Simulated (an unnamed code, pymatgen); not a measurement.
## Indexing a powder pattern

A single-phase powder gives the lines below with neutrons of λ = 1.225 Å. Its formula is AlZnSi. Its calculated density is 4.19 g/cm³.

Simulated with pymatgen: kinematic powder neutron diffraction, constant wavelength, bound coherent scattering lengths of natural elements, Lorentz factor 1/(sin² θ cos θ), nuclear scattering alone; isotropic B of 0.24 Å² (Zn), 0.29 Å² (Si) and 0.36 Å² (Al). Listed are lines of intensity 0.1 or more between 5° and 70°.

| 2θ (°) | I |
| --- | --- |
| 18.480 | 6.0 |
| 24.869 | 1.0 |
| 31.162 | 100.0 |
| 32.295 | 91.1 |
| 37.464 | 1.6 |
| 41.186 | 2.3 |
| 45.492 | 49.0 |
| 50.280 | 1.9 |
| 51.018 | 12.9 |
| 54.724 | 1.6 |
| 56.886 | 65.9 |
| 57.594 | 31.4 |
| 61.681 | 55.9 |
| 63.693 | 1.0 |
| 64.988 | 1.2 |
| 67.591 | 24.1 |

Q: What are the crystal system, the lattice parameters and the possible space groups?

The lines index on hexagonal axes, where 1/d² = 4(h² + hk + k²)/(3a²) + l²/c². Least squares over the listed lines gives 4/(3a²) = 0.068725 and 1/c² = 0.123589 Å⁻².

```
2θ (°)  1/d² obs  hkl  1/d² calc
18.480   0.06873  100    0.06873
24.869   0.12359  001    0.12359
31.162   0.19231  101    0.19231
32.295   0.20617  110    0.20618
37.464   0.27490  200    0.27490
41.186   0.32976  111    0.32977
45.492   0.39849  201    0.39849
50.280   0.48108  210    0.48108
51.018   0.49436  002    0.49436
54.724   0.56308  102    0.56308
56.886   0.60467  211    0.60467
57.594   0.61852  300    0.61853
61.681   0.70053  112    0.70053
63.693   0.74212  301    0.74212
64.988   0.76927  202    0.76926
67.591   0.82470  220    0.82470
```

Cell: a = 4.4046 Å, c = 2.8445 Å; volume 47.8 Å³.

In the true structure no condition holds for general hkl: the lattice is primitive. The space group sets no further condition on zones or rows. Absences alone leave P3, P-3, P312, P321, P3m1, P31m, P-31m, P-3m1, P6, P-6, P6/m, P622, P6mm, P-6m2, P-62m and P6/mmm; intensities must choose among them.

Z = ρV/(1.6605 M) = 4.19 × 47.8/(1.6605 × 120.48) = 1.00, so Z = 1.

The pattern was computed from this structure, AlZnSi, P-6m2 (no. 187):

```
site  atom    x    y    z
  1a    Zn    0    0    0
  1d    Si  1/3  2/3  1/2
  1f    Al  2/3  1/3  1/2
```

The structure is made up (other elements in a known structure type) and was relaxed with DFT (PBEsol) in that symmetry; it need not be stable.

Measured cost of the runs behind these results (AlZnSi), all on 4 threads of Arm Neoverse N1, shared host:

| program | run | level | atoms | k-mesh | cutoff | wall time |
| --- | --- | --- | --- | --- | --- | --- |
| pymatgen | neutron powder pattern | – | – | – | – | 2 s |
| unnamed code | cell relaxation | PBEsol | 3 | 9×9×7 | 420 eV | 25 s |

[Logs are printed without paths, hosts, clocks, repeated set-up lines and the standing remarks that a program may print on its own settings, such as how far it seeks lower states.]

[A formula made up here can match a known compound.]
